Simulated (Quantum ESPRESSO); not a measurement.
## Strain and the band edges of Na3SF (invented, antiperovskite type)

Wanted: volume and shear deformation potentials of Na3SF (invented, antiperovskite type), with elastic constants from the same runs. The cell was relaxed beforehand at this level; its volume lies 27.3 % under that of the starting entry.

Calculated with Quantum ESPRESSO 7.5; DFT PBEsol, scalar-relativistic, plane waves, GBRV ultrasoft pseudopotentials.

**1. The structure**

It takes space group Pm-3m (No. 221, cubic). The conventional cell has a = 5.143 Å, b = 5.143 Å, c = 5.143 Å, α = 90.00°, β = 90.00°, γ = 90.00°. Nearest to F lie 12 Na at 3.64 Å. S has 6 Na at 2.57 Å nearest. Nearest to Na lie 2 S at 2.57 Å. Farther neighbours and most contacts between anions are not listed.

**2. Ground state**

The self-consistent density of the unstrained cell, on which its band runs build.

Input file scf.in:

```
&control
   calculation = 'scf'
   prefix = 'x'
   outdir = './tmp'
   pseudo_dir = './pseudo'
   tprnfor = .true.
   tstress = .true.
/
&system
   ibrav = 0
   nat = 5
   ntyp = 3
   ecutwfc = 45.0
   ecutrho = 270.0
   occupations = 'fixed'
   nbnd = 22
/
&electrons
   conv_thr = 1.0d-12
   mixing_beta = 0.7
   electron_maxstep = 100
/
ATOMIC_SPECIES
 F      18.9984  F.upf
 S      32.0600  S.upf
 Na     22.9898  Na.upf
CELL_PARAMETERS angstrom
     5.143499775    0.000000000    0.000000000
     0.000000000    5.143499775    0.000000000
     0.000000000    0.000000000    5.143499775
ATOMIC_POSITIONS crystal
 F      0.000000000   0.000000000   0.000000000
 S      0.500000000   0.500000000   0.500000000
 Na     0.500000000   0.500000000   0.000000000
 Na     0.500000000   0.000000000   0.500000000
 Na     0.000000000   0.500000000   0.500000000
K_POINTS automatic
 4 4 4 0 0 0
```

On the command line:

```bash
> OMP_NUM_THREADS=1 mpirun -n 4 pw.x -nk 4 -in scf.in > scf.out
```

The log of the run:

```text
Program PWSCF v.7.5

     This program is part of the open-source Quantum ESPRESSO suite
     for quantum simulation of materials; please cite
         "P. Giannozzi et al., J. Phys.:Condens. Matter 21 395502 (2009);
         "P. Giannozzi et al., J. Phys.:Condens. Matter 29 465901 (2017);
         "P. Giannozzi et al., J. Chem. Phys. 152 154105 (2020);
     in publications or presentations arising from this work. More details at

     Message from routine setup:
[...]
Total force =     0.000000     Total SCF correction =     0.000000

     Computing stress (Cartesian axis) and pressure

          total   stress  (Ry/bohr**3)                   (kbar)     P=       -0.26
[...]
0.00000000  -0.00000180   0.00000000            0.00       -0.26        0.00
   0.00000000   0.00000000  -0.00000180            0.00        0.00       -0.26

     Writing all to output data dir ./tmp/x.save/ :
     XML data file, charge density, pseudopotentials, collected wavefunctions

   JOB DONE.
[key lines of the parts left out:]
!    total energy              =    -358.32085072 Ry
convergence has been achieved in  16 iterations
```

The job ended after 12 s (4 MPI ranks of Arm Neoverse V2, shared host; peak memory 0.16 GiB; 48 s of CPU time).

A gap read on the k-mesh alone can miss the band edges.

Numbers from this step:

| Property | Result |
| --- | --- |
| free energy | -4875.2035 eV |
| energy per atom | -975.0407 eV |
| volume per atom | 27.21 Å³ |
| pressure | -0.02600 GPa |
| gap on the ground-state mesh | 2.637 eV |

At this level the gap is 2.64 eV on the k-mesh of the self-consistent run, which can miss the band edges.

**3. Effective masses**

The curvature is taken from levels at small steps around each extremum, in 13 directions and at two step lengths.

Input file bands.in:

```
&control
  verbosity = 'high'
   calculation = 'bands'
   prefix = 'x'
   outdir = './tmp'
   pseudo_dir = './pseudo'
/
&system
  nbnd = 31
   ibrav = 0
   nat = 5
   ntyp = 3
   ecutwfc = 45.0
   ecutrho = 270.0
   occupations = 'fixed'
/
&electrons
  diago_full_acc = .true.
  diago_thr_init = 1.0d-9
   conv_thr = 1.0d-12
   mixing_beta = 0.7
   electron_maxstep = 100
/
ATOMIC_SPECIES
 F      18.9984  F.upf
 S      32.0600  S.upf
 Na     22.9898  Na.upf
CELL_PARAMETERS angstrom
     5.143499775    0.000000000    0.000000000
     0.000000000    5.143499775    0.000000000
     0.000000000    0.000000000    5.143499775
ATOMIC_POSITIONS crystal
 F      0.000000000   0.000000000   0.000000000
 S      0.500000000   0.500000000   0.500000000
 Na     0.500000000   0.500000000   0.000000000
 Na     0.500000000   0.000000000   0.500000000
 Na     0.000000000   0.500000000   0.500000000
K_POINTS crystal
 106
   0.000000000  0.000000000  0.000000000 1
   0.006548907  0.000000000  0.000000000 1
   0.000000000  0.006548907  0.000000000 1
   0.000000000  0.000000000  0.006548907 1
   0.004630777  0.004630777  0.000000000 1
   0.004630777 -0.004630777  0.000000000 1
   0.004630777  0.000000000  0.004630777 1
   0.004630777  0.000000000 -0.004630777 1
      [... 98 more points cut here ...]
```

On the command line:

```bash
> OMP_NUM_THREADS=1 mpirun -n 4 pw.x -nk 4 -in bands.in > bands.out
```

The log of the run:

```text
[banner, memory and clock lines left out]
Program PWSCF v.7.5

     Atomic positions and unit cell read from directory:
     ./tmp/x.save/

     Message from routine setup:
     using ibrav=0 with symmetry is DISCOURAGED, use correct ibrav instead

     G-vector sticks info

     bravais-lattice index     =            0
     lattice parameter (alat)  =       9.7198  a.u.
     unit-cell volume          =     918.2750 (a.u.)^3
     number of atoms/cell      =            5
     number of atomic types    =            3
     number of electrons       =        40.00
[...]
8.4254   8.4436   8.4709   8.4890   8.4890  10.9879  10.9979

          k = 0.0000 0.0000 0.0065 (  4697 PWs)   bands (ev):

[...]
8.4254   8.4436   8.4709   8.4890   8.4890  10.9879  10.9979

     [... levels at further points cut ...]
          k = 0.0142-0.0142-0.0142 (  4701 PWs)   bands (ev):

[...]
-22.5172 -22.4532 -22.4530 -22.4530 -18.8319 -10.3186  -0.8726  -0.8726
    -0.8705  -0.4136  -0.4098  -0.4098   2.2358   5.8448   5.8448   8.3313
     8.3912   8.3912   8.5205   8.5205   8.5783  10.9497  10.9497

     XML data file, pseudopotentials, collected wavefunctions
```

Run time: 48 s. Hardware: 4 MPI ranks; peak memory 0.11 GiB.

Numbers from this step:

```
gap                             : 2.637 eV
least direct gap at the extrema : 2.637 eV
```

Principal masses from central differences at 0.008 and 0.03 1/Å; none where several bands meet, where no mass tensor could be fitted or where the gap at the point is too small for a parabola; 0.04 and 0.08 1/Å away from Γ, extrapolated to zero step, since the plane-wave count jumps with k. Band extrema:

| band | point | k1 | k2 | k3 | valleys in the zone | degeneracy | E - E_VBM (eV) | direct gap there (eV) | m1 (m_e) | m2 (m_e) | m3 (m_e) | DOS mass of one valley (m_e) | conductivity mass (m_e) | non-parabolicity (1/eV) |
| --- | --- | --- | --- | --- | --- | --- | --- | --- | --- | --- | --- | --- | --- | --- |
| conduction | Γ | 0 | 0 | 0 | 1 | 1 | 2.637 | 2.637 | 0.443 | 0.443 | 0.443 | 0.443 | 0.443 | - |
| valence | Γ | 0 | 0 | 0 | 1 | 3 | 0 | 2.637 | - | - | - | - | - | - |

The refined gap is 2.637 eV, within a few meV of the value on the ground-state mesh. The valence top is threefold here, which spin–orbit coupling would split.

**4. Ground state of the strained cell: uniform, +1 %**

Uniform scaling of the cell gives the volume potentials and the stiffness against it.

The cell differs from the one that the last finished run ended in (a 5.143 → 5.195 Å, b 5.143 → 5.195 Å, c 5.143 → 5.195 Å).

Changes to scf.in since step 2:

```diff
@@ -18,3 +18,3 @@
 &electrons
-   conv_thr = 1.0d-12
+   conv_thr = 1.0d-10
    mixing_beta = 0.7
@@ -27,5 +27,5 @@
 CELL_PARAMETERS angstrom
-     5.143499775    0.000000000    0.000000000
-     0.000000000    5.143499775    0.000000000
-     0.000000000    0.000000000    5.143499775
+     5.194934773    0.000000000    0.000000000
+     0.000000000    5.194934773    0.000000000
+     0.000000000    0.000000000    5.194934773
 ATOMIC_POSITIONS crystal
```

On the command line:

```bash
> OMP_NUM_THREADS=1 mpirun -n 4 pw.x -nk 4 -in scf.in > scf.out
```

The log of the run:

```text
[banner, memory and clock lines left out]
Program PWSCF v.7.5

     Message from routine setup:
     using ibrav=0 with symmetry is DISCOURAGED, use correct ibrav instead

     G-vector sticks info

     bravais-lattice index     =            0
     lattice parameter (alat)  =       9.8170  a.u.
     unit-cell volume          =     946.0997 (a.u.)^3
     number of atoms/cell      =            5
     number of atomic types    =            3
     number of electrons       =        40.00
[...]
atom    5 type  3   force =     0.00000000    0.00000000    0.00000000

     Total force =     0.000000     Total SCF correction =     0.000000

     Computing stress (Cartesian axis) and pressure

          total   stress  (Ry/bohr**3)                   (kbar)     P=       -5.86
[...]
0.00000000  -0.00003981   0.00000000            0.00       -5.86        0.00
   0.00000000   0.00000000  -0.00003981            0.00        0.00       -5.86

     XML data file, charge density, pseudopotentials, collected wavefunctions
[key lines of the parts left out:]
!    total energy              =    -358.32031366 Ry
convergence has been achieved in  13 iterations
```

Run time: 10 s. Hardware: 4 MPI ranks; peak memory 0.17 GiB.

The run ends at a pressure of -0.59 GPa.

**5. Strained cell: uniform, +1 %**

The levels at the band extrema in this cell.

Input file bands.in:

```
&control
  verbosity = 'high'
   calculation = 'bands'
   prefix = 'x'
   outdir = './tmp'
   pseudo_dir = './pseudo'
/
&system
  nbnd = 29
   ibrav = 0
   nat = 5
   ntyp = 3
   ecutwfc = 45.0
   ecutrho = 270.0
   occupations = 'fixed'
/
&electrons
  diago_full_acc = .true.
  diago_thr_init = 1.0d-9
   conv_thr = 1.0d-10
   mixing_beta = 0.7
   electron_maxstep = 100
/
ATOMIC_SPECIES
 F      18.9984  F.upf
 S      32.0600  S.upf
 Na     22.9898  Na.upf
CELL_PARAMETERS angstrom
     5.194934773    0.000000000    0.000000000
     0.000000000    5.194934773    0.000000000
     0.000000000    0.000000000    5.194934773
ATOMIC_POSITIONS crystal
 F      0.000000000   0.000000000   0.000000000
 S      0.500000000   0.500000000   0.500000000
 Na     0.500000000   0.500000000   0.000000000
 Na     0.500000000   0.000000000   0.500000000
 Na     0.000000000   0.500000000   0.500000000
K_POINTS crystal
 2
   0.000000000  0.000000000  0.000000000 1
   0.000000000  0.000000000  0.000000000 1
```

On the command line:

```bash
> OMP_NUM_THREADS=1 mpirun -n 4 pw.x -nk 4 -in bands.in > bands.out
```

The log of the run:

```text
[banner, memory and clock lines left out]
Program PWSCF v.7.5

     Atomic positions and unit cell read from directory:
     ./tmp/x.save/

     Message from routine setup:
     using ibrav=0 with symmetry is DISCOURAGED, use correct ibrav instead

     Message from routine divide_et_impera:
     suboptimal parallelization: some nodes have no k-points

     G-vector sticks info

     bravais-lattice index     =            0
     lattice parameter (alat)  =       9.8170  a.u.
     unit-cell volume          =     946.0997 (a.u.)^3
     number of atoms/cell      =            5
[...]
-50.5996 -50.5970 -50.5970 -22.7202 -22.7202 -22.7202 -22.7119 -22.7119
   -22.7119 -22.6432 -22.6432 -22.6432 -18.9092 -10.4194  -0.9693  -0.9693
    -0.9693  -0.5193  -0.5193  -0.5193   2.0628   5.6345   5.6345   8.1943
     8.1943   8.1943   8.2595   8.2595   8.2595

          k = 0.0000 0.0000 0.0000 (  4801 PWs)   bands (ev):

   -50.5996 -50.5970 -50.5970 -22.7202 -22.7202 -22.7202 -22.7119 -22.7119
   -22.7119 -22.6432 -22.6432 -22.6432 -18.9092 -10.4194  -0.9693  -0.9693
    -0.9693  -0.5193  -0.5193  -0.5193   2.0628   5.6345   5.6345   8.1943
     8.1943   8.1943   8.2595   8.2595   8.2595

     XML data file, pseudopotentials, collected wavefunctions
```

It took 2.2 s on 4 MPI ranks; peak memory 0.15 GiB; 8.5 s of CPU time.

From the highest filled level of the list; bands 1 to 20 are filled. Levels at the listed points:

| k1 | k2 | k3 | band 18 (eV) | band 19 (eV) | band 20 (eV) | band 21 (eV) | band 22 (eV) | band 23 (eV) |
| --- | --- | --- | --- | --- | --- | --- | --- | --- |
| 0 | 0 | 0 | 0 | 0 | 0 | 2.582 | 6.154 | 6.154 |
| 0 | 0 | 0 | 0 | 0 | 0 | 2.582 | 6.154 | 6.154 |

**6. Ground state of the strained cell: uniform, -1 %**

The same strain reversed: the difference of the two runs gives the linear term.

The cell differs from the one that the last finished run ended in (a 5.195 → 5.092 Å, b 5.195 → 5.092 Å, c 5.195 → 5.092 Å).

Changes to scf.in since step 4:

```diff
@@ -27,5 +27,5 @@
 CELL_PARAMETERS angstrom
-     5.194934773    0.000000000    0.000000000
-     0.000000000    5.194934773    0.000000000
-     0.000000000    0.000000000    5.194934773
+     5.092064777    0.000000000    0.000000000
+     0.000000000    5.092064777    0.000000000
+     0.000000000    0.000000000    5.092064777
 ATOMIC_POSITIONS crystal
```

On the command line:

```bash
> OMP_NUM_THREADS=1 mpirun -n 4 pw.x -nk 4 -in scf.in > scf.out
```

The log of the run:

```text
[banner, memory and clock lines left out]
Program PWSCF v.7.5

     Message from routine setup:
     using ibrav=0 with symmetry is DISCOURAGED, use correct ibrav instead

     G-vector sticks info

     bravais-lattice index     =            0
     lattice parameter (alat)  =       9.6226  a.u.
     unit-cell volume          =     891.0013 (a.u.)^3
     number of atoms/cell      =            5
     number of atomic types    =            3
     number of electrons       =        40.00
[...]
atom    5 type  3   force =     0.00000000    0.00000000    0.00000000

     Total force =     0.000000     Total SCF correction =     0.000000

     Computing stress (Cartesian axis) and pressure

          total   stress  (Ry/bohr**3)                   (kbar)     P=        6.15
[...]
0.00000000   0.00004181   0.00000000            0.00        6.15        0.00
   0.00000000   0.00000000   0.00004181            0.00        0.00        6.15

     XML data file, charge density, pseudopotentials, collected wavefunctions
[key lines of the parts left out:]
!    total energy              =    -358.32025828 Ry
convergence has been achieved in  12 iterations
```

Elapsed: 9.7 s, on 4 MPI ranks; peak memory 0.16 GiB.

The run ends at a pressure of 0.61 GPa.

**7. Strained cell: uniform, -1 %**

Changes to bands.in since step 5:

```diff
@@ -28,5 +28,5 @@
 CELL_PARAMETERS angstrom
-     5.194934773    0.000000000    0.000000000
-     0.000000000    5.194934773    0.000000000
-     0.000000000    0.000000000    5.194934773
+     5.092064777    0.000000000    0.000000000
+     0.000000000    5.092064777    0.000000000
+     0.000000000    0.000000000    5.092064777
 ATOMIC_POSITIONS crystal
```

On the command line:

```bash
> OMP_NUM_THREADS=1 mpirun -n 4 pw.x -nk 4 -in bands.in > bands.out
```

The log of the run:

```text
[banner, memory and clock lines left out]
Program PWSCF v.7.5

     Atomic positions and unit cell read from directory:
     ./tmp/x.save/

     Message from routine setup:
     using ibrav=0 with symmetry is DISCOURAGED, use correct ibrav instead

     Message from routine divide_et_impera:
     suboptimal parallelization: some nodes have no k-points

     G-vector sticks info

     bravais-lattice index     =            0
     lattice parameter (alat)  =       9.6226  a.u.
     unit-cell volume          =     891.0013 (a.u.)^3
     number of atoms/cell      =            5
[...]
-50.2048 -50.2012 -50.2012 -22.3294 -22.3294 -22.3294 -22.3170 -22.3170
   -22.3170 -22.2578 -22.2578 -22.2578 -18.7502 -10.2131  -0.7714  -0.7714
    -0.7714  -0.2895  -0.2895  -0.2895   2.4007   6.0586   6.0586   8.6336
     8.6336   8.6336   8.7591   8.7591   8.7591

          k = 0.0000 0.0000 0.0000 (  4553 PWs)   bands (ev):

   -50.2048 -50.2012 -50.2012 -22.3294 -22.3294 -22.3294 -22.3170 -22.3170
   -22.3170 -22.2578 -22.2578 -22.2578 -18.7502 -10.2131  -0.7714  -0.7714
    -0.7714  -0.2895  -0.2895  -0.2895   2.4007   6.0586   6.0586   8.6336
     8.6336   8.6336   8.7591   8.7591   8.7591

     XML data file, pseudopotentials, collected wavefunctions
```

It took 2.1 s on 4 MPI ranks; peak memory 0.15 GiB; 8.3 s of CPU time.

From the highest filled level of the list; bands 1 to 20 are filled. Levels at the listed points:

| k1 | k2 | k3 | band 18 (eV) | band 19 (eV) | band 20 (eV) | band 21 (eV) | band 22 (eV) | band 23 (eV) |
| --- | --- | --- | --- | --- | --- | --- | --- | --- |
| 0 | 0 | 0 | 0 | 0 | 0 | 2.69 | 6.348 | 6.348 |
| 0 | 0 | 0 | 0 | 0 | 0 | 2.69 | 6.348 | 6.348 |

**8. Ground state of the strained cell: along z, +1 %**

A stretch along z lowers the symmetry: it can split degenerate edges and shift valleys on the z axis against those on x and y.

The cell differs from the one that the last finished run ended in (a 5.092 → 5.143 Å, b 5.092 → 5.143 Å, c 5.092 → 5.195 Å).

Changes to scf.in since step 6:

```diff
@@ -27,5 +27,5 @@
 CELL_PARAMETERS angstrom
-     5.092064777    0.000000000    0.000000000
-     0.000000000    5.092064777    0.000000000
-     0.000000000    0.000000000    5.092064777
+     5.143499775    0.000000000    0.000000000
+     0.000000000    5.143499775    0.000000000
+     0.000000000    0.000000000    5.194934773
 ATOMIC_POSITIONS crystal
```

On the command line:

```bash
> OMP_NUM_THREADS=1 mpirun -n 4 pw.x -nk 4 -in scf.in > scf.out
```

The log of the run:

```text
[banner, memory and clock lines left out]
Program PWSCF v.7.5

     Message from routine setup:
     using ibrav=0 with symmetry is DISCOURAGED, use correct ibrav instead

     G-vector sticks info

     bravais-lattice index     =            0
     lattice parameter (alat)  =       9.7198  a.u.
     unit-cell volume          =     927.4578 (a.u.)^3
     number of atoms/cell      =            5
     number of atomic types    =            3
     number of electrons       =        40.00
[...]
atom    5 type  3   force =     0.00000000    0.00000000    0.00000000

     Total force =     0.000000     Total SCF correction =     0.000000

     Computing stress (Cartesian axis) and pressure

          total   stress  (Ry/bohr**3)                   (kbar)     P=       -2.16
[...]
0.00000000  -0.00000360   0.00000000            0.00       -0.53        0.00
   0.00000000   0.00000000  -0.00003690            0.00        0.00       -5.43

     XML data file, charge density, pseudopotentials, collected wavefunctions
[key lines of the parts left out:]
!    total energy              =    -358.32068666 Ry
convergence has been achieved in  13 iterations
```

Elapsed: 14 s, on 4 MPI ranks; peak memory 0.17 GiB.

The run ends at a pressure of -0.22 GPa.

**9. Strained cell: along z, +1 %**

Changes to bands.in since step 7:

```diff
@@ -28,5 +28,5 @@
 CELL_PARAMETERS angstrom
-     5.092064777    0.000000000    0.000000000
-     0.000000000    5.092064777    0.000000000
-     0.000000000    0.000000000    5.092064777
+     5.143499775    0.000000000    0.000000000
+     0.000000000    5.143499775    0.000000000
+     0.000000000    0.000000000    5.194934773
 ATOMIC_POSITIONS crystal
```

On the command line:

```bash
> OMP_NUM_THREADS=1 mpirun -n 4 pw.x -nk 4 -in bands.in > bands.out
```

The log of the run:

```text
[banner, memory and clock lines left out]
Program PWSCF v.7.5

     Atomic positions and unit cell read from directory:
     ./tmp/x.save/

     Message from routine setup:
     using ibrav=0 with symmetry is DISCOURAGED, use correct ibrav instead

     Message from routine divide_et_impera:
     suboptimal parallelization: some nodes have no k-points

     G-vector sticks info

     bravais-lattice index     =            0
     lattice parameter (alat)  =       9.7198  a.u.
     unit-cell volume          =     927.4578 (a.u.)^3
     number of atoms/cell      =            5
[...]
-50.4942 -50.4562 -50.4542 -22.6116 -22.6116 -22.5826 -22.5753 -22.5753
   -22.5693 -22.5368 -22.5056 -22.5056 -18.8579 -10.3532  -0.9161  -0.8984
    -0.8984  -0.4479  -0.4462  -0.4462   2.1722   5.7290   5.8177   8.3272
     8.3684   8.3684   8.4037   8.4037   8.4088

          k = 0.0000 0.0000 0.0000 (  4721 PWs)   bands (ev):

   -50.4942 -50.4562 -50.4542 -22.6116 -22.6116 -22.5826 -22.5753 -22.5753
   -22.5693 -22.5368 -22.5056 -22.5056 -18.8579 -10.3532  -0.9161  -0.8984
    -0.8984  -0.4479  -0.4462  -0.4462   2.1722   5.7290   5.8177   8.3272
     8.3684   8.3684   8.4037   8.4037   8.4088

     XML data file, pseudopotentials, collected wavefunctions
```

It took 2.2 s on 4 MPI ranks; peak memory 0.15 GiB; 8.4 s of CPU time.

From the highest filled level of the list; bands 1 to 20 are filled. Levels at the listed points:

| k1 | k2 | k3 | band 18 (eV) | band 19 (eV) | band 20 (eV) | band 21 (eV) | band 22 (eV) | band 23 (eV) |
| --- | --- | --- | --- | --- | --- | --- | --- | --- |
| 0 | 0 | 0 | -0.0016 | 0 | 0 | 2.619 | 6.175 | 6.264 |
| 0 | 0 | 0 | -0.0016 | 0 | 0 | 2.619 | 6.175 | 6.264 |

[end of part 1 of 2]

[Launcher and loader lines and one remark on files are left out of these logs.]

[Logs are printed without paths, hosts, clocks, repeated set-up lines and the standing remarks that a program may print on its own settings, such as how far it seeks lower states.]

[Hosts, paths, dates, database ids (printed as entryN), source tags and the programs' standing remarks are cut or masked in the printed files.]
